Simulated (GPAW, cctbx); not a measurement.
# What do these deviations say about the bonding?

Ti3AlC, Pm-3m (no. 221), a = 4.1794 Å, b = 4.1794 Å, c = 4.1794 Å, α = 90.00°, β = 90.00°, γ = 90.00°.

| atom | mult. | x | y | z |
| --- | --- | --- | --- | --- |
| Ti1 | 3 | 0 | 1/2 | 1/2 |
| Al1 | 1 | 0 | 0 | 0 |
| C1 | 1 | 1/2 | 1/2 | 1/2 |

The structure was built from the perovskite structure type, with a starting volume within about 10 % of a database entry's, and then relaxed; it need not be the stable form.

Absolute values of the static structure factors of the conventional cell from DFT (PBE, GPAW) against free spherical atoms, in electrons:

| hkl | d (Å) | free atoms | crystal |
| --- | --- | --- | --- |
| 010 | 4.179 | 12.72 | 13.11 |
| 011 | 2.955 | 3.26 | 2.88 |
| 111 | 2.413 | 52.91 | 52.30 |
| 020 | 2.090 | 56.17 | 55.99 |
| 021 | 1.869 | 8.59 | 8.63 |
| 121 | 1.706 | 2.87 | 2.92 |
| 022 | 1.478 | 46.35 | 46.37 |
| 122 | 1.393 | 6.69 | 6.62 |
| 030 | 1.393 | 6.69 | 6.63 |
| 031 | 1.322 | 2.30 | 2.29 |

**Question.** Which way does charge move, and which reflections show it best?

Project each element's phase sum on the total phase. |F| rises if density moves to atoms that scatter in phase and falls if it moves to atoms that scatter against it; the rule is for low angles, since changes of shape take over beyond. Where all elements are in phase the terms compete, and the compactness of the donor's and the acceptor's density matters too.

| hkl | Ti in phase | Al in phase | C in phase | change (e) | (%) |
| --- | --- | --- | --- | --- | --- |
| 010 | +1.0 | -1.0 | +1.0 | +0.38 | +3.0 |
| 011 | +1.0 | -1.0 | -1.0 | -0.38 | -11.6 |
| 111 | +3.0 | +1.0 | -1.0 | -0.61 | -1.1 |
| 020 | +3.0 | +1.0 | +1.0 | -0.18 | -0.3 |
| 021 | +1.0 | -1.0 | +1.0 | +0.04 | +0.5 |
| 121 | +1.0 | -1.0 | -1.0 | +0.06 | +2.0 |
| 022 | +3.0 | +1.0 | +1.0 | +0.01 | 0.0 |
| 122 | +1.0 | -1.0 | +1.0 | -0.07 | -1.0 |

Low-angle reflections that set elements apart and change by more than 0.05 e: 010, 011, 111 and 121 (021 hardly moves and tells little). The signs fit a gain of density on C and a loss on Ti, apart from 121. The best witness is 011, -11.6 %, where C enters with -1.0. The real-space density agrees: Voronoi charges Ti +0.19, Al +0.02, C -0.59 e. The shortest bond, Ti–C, has Δρ = +0.06 e/Å³ at its midpoint, low for a shared bond; with the charge transfer this is a polar contact.

Wall times of the underlying runs (Ti3AlC), on shared hosts:

| program | run | level | atoms | k-mesh | cutoff | hardware | wall time |
| --- | --- | --- | --- | --- | --- | --- | --- |
| GPAW | relaxation | PBE | 5 | 5×5×5 | 670 eV | 4 MPI ranks of Arm Neoverse V2 | 16 s |
| GPAW | SCF and density | PBE | 5 | 6×6×6 | 550 eV | 4 MPI ranks of Arm Neoverse V2 | 11 s |
| cctbx | structure factors | – | – | – | – | 1 thread of Arm Neoverse V2 | 0.24 s |

Each time is that of one step. Some steps read the files of earlier runs, which need not all be listed here.
